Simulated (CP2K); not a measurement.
Fumaronitrile has these distinct C atoms: C2 (bonded to C and N) and C3 (bonded to 2 C and H).

```xyz
8

N     2.9665    0.5379   -0.1806
C     1.8667    0.2030    0.0299
C     0.5457   -0.2331    0.3262
C    -0.5457    0.2331   -0.3262
C    -1.8667   -0.2030   -0.0299
N    -2.9665   -0.5379    0.1806
H     0.4456   -0.9756    1.1197
H    -0.4456    0.9756   -1.1197
```

Their partial C K spectra (CP2K XAS_TDP, all-electron GAPW, PBEh(45%), aug-cc-pVDZ, TDA, GW2X-corrected core level, no relativity) are given in random order, each times the number of alike atoms.

Gaussian full width 0.5 eV, oscillator strength per eV, alike atoms added, rows of zeros left out:

```
E (eV)  curve 1  curve 2
286.25    0.000    0.007
286.50    0.000    0.066
286.75    0.000    0.166
287.00    0.000    0.106
287.25    0.000    0.017
287.50    0.002    0.001
287.75    0.021    0.000
288.00    0.072    0.000
288.25    0.062    0.000
288.50    0.022    0.000
288.75    0.084    0.000
289.00    0.199    0.000
289.25    0.120    0.000
289.50    0.018    0.000
289.75    0.001    0.000
291.00    0.003    0.006
291.25    0.038    0.019
291.50    0.138    0.017
291.75    0.129    0.004
292.00    0.034    0.006
292.25    0.009    0.026
292.50    0.004    0.053
292.75    0.001    0.052
293.00    0.001    0.069
293.25    0.003    0.059
293.50    0.006    0.037
293.75    0.011    0.035
294.00    0.009    0.022
294.25    0.004    0.030
294.50    0.003    0.048
294.75    0.009    0.063
295.00    0.016    0.048
295.25    0.017    0.044
295.50    0.015    0.043
295.75    0.009    0.040
296.00    0.013    0.027
296.25    0.020    0.009
296.50    0.011    0.002
296.75    0.004    0.003
297.00    0.002    0.005
297.25    0.006    0.016
297.50    0.020    0.018
297.75    0.028    0.015
298.00    0.021    0.035
298.25    0.009    0.031
298.50    0.005    0.012
298.75    0.008    0.008
299.00    0.009    0.015
299.25    0.007    0.039
```

**Question.** Which curve belongs to which atom?

Curve 1: C2 (bonded to C and N), leading line at 288.10 eV (f = 0.021 an atom), ionisation energy 294.71 eV, term value 6.61 eV. Curve 2: C3 (bonded to 2 C and H), leading line at 286.79 eV (f = 0.045 an atom), ionisation energy 294.66 eV, term value 7.87 eV. The leading line of an atom is its first one with 35 % of the strongest within 2.5 eV of its lowest line over the strength cut. A line lies at the core ionisation energy, which rises as an atom loses charge to its neighbours or to a π system, less the term value, which is large for a low π* or σ* orbital with weight on that atom.

Run time: 22 s on 2 threads of Arm Neoverse V1, shared host (CP2K, core-level spectrum, PBEh(45%), all-electron, C4H2N2, 8 atoms, basis aug-cc-pVDZ).

[Banner, clock and machine lines of the logs are left out without a mark of their own.]

[Logs are printed without paths, hosts, clocks, repeated set-up lines and the standing remarks that a program may print on its own settings, such as how far it seeks lower states.]

[Hosts, paths, dates, database ids (printed as entryN), source tags and the programs' standing remarks are cut or masked in the printed files.]
